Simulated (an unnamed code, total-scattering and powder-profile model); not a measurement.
**A powder scan of NiSn5**

Simulated profile: kinematic lines, pseudo-Voigt shape with a Gaussian part from the instrument and a Lorentzian part 0.9λ/(D cos θ) + 4ε tan θ from the sample; no absorption or asymmetry.

Set-up: Cu Kα1+Kα2 X-rays, λ = 1.5406 Å (Kα1); 10° to 50° in steps of 0.02°; instrument width H² = U tan²θ + V tan θ + W with U = 0.0196, V = -0.00537, W = 0.00839 deg²; strongest peak 30000 counts, Poisson noise, background 1 % of it at low angle. The phase is pure NiSn5. A made-up structure: cell and coordinates come from a PBEsol relaxation of a made-up starting structure. Peaks picked from the smoothed scan:

| 2θ (°) | height | FWHM (°) |
| --- | --- | --- |
| 16.723 | 1.5 | 0.217 |
| 19.455 | 1.7 | 0.227 |
| 21.742 | 3.1 | 0.238 |
| 29.249 | 2.3 | 0.258 |
| 32.565 | 25.9 | 0.260 |
| 33.812 | 30.0 | 0.279 |
| 36.825 | 100.0 | 0.294 |
| 38.187 | 2.1 | 0.177 |
| 47.649 | 13.7 | 0.343 |

Picked widths are read at half the prominence, so those of peaks with close neighbours or at the end of the range are artefacts. Each line has a Kα2 partner, which isn't picked apart here.

**Task.** Index the well-separated peaks and refine the cell.

On hexagonal axes (1/d² = 4(h² + hk + k²)/(3a²) + l²/c²) the peaks free of neighbours at other d are 21.742° = 012, 29.249° = 104, 32.565° = 110, 33.812° = 006, 36.825° = 113, 47.649° = 116. Least squares on the picked positions gives a = 5.4951 Å, c = 15.8943 Å, r.m.s. 0.0051° in 2θ. The other picked peaks are weak, overlap or lie at the end of the range, and are left out of the fit. Where Kα1 and Kα2 aren't resolved the maximum lies above the Kα1 position, which biases the cell low.

The simulation used a = 5.4979 Å, c = 15.9032 Å in R32, with crystallites of 60 nm and microstrain 0.001; 11 lines above 0.2 % of the strongest lie in the range and 9 maxima were picked. The fitted edges miss the true ones by up to 0.0088 Å.

All indices obey -h+k+l=3n, so the lattice is rhombohedrally centred (R). The space group sets no further condition on zones or rows. Absences alone leave R3, R-3, R32, R3m and R-3m; intensities must choose among them.

Cost of the run (unnamed code, cell relaxation, PBEsol, spin-polarised, NiSn5, 6 atoms, k-mesh 6×6×6, cutoff 420 eV): 78 s of wall time on 4 threads of Arm Neoverse V1, shared host.

[A formula made up here can match a known compound.]
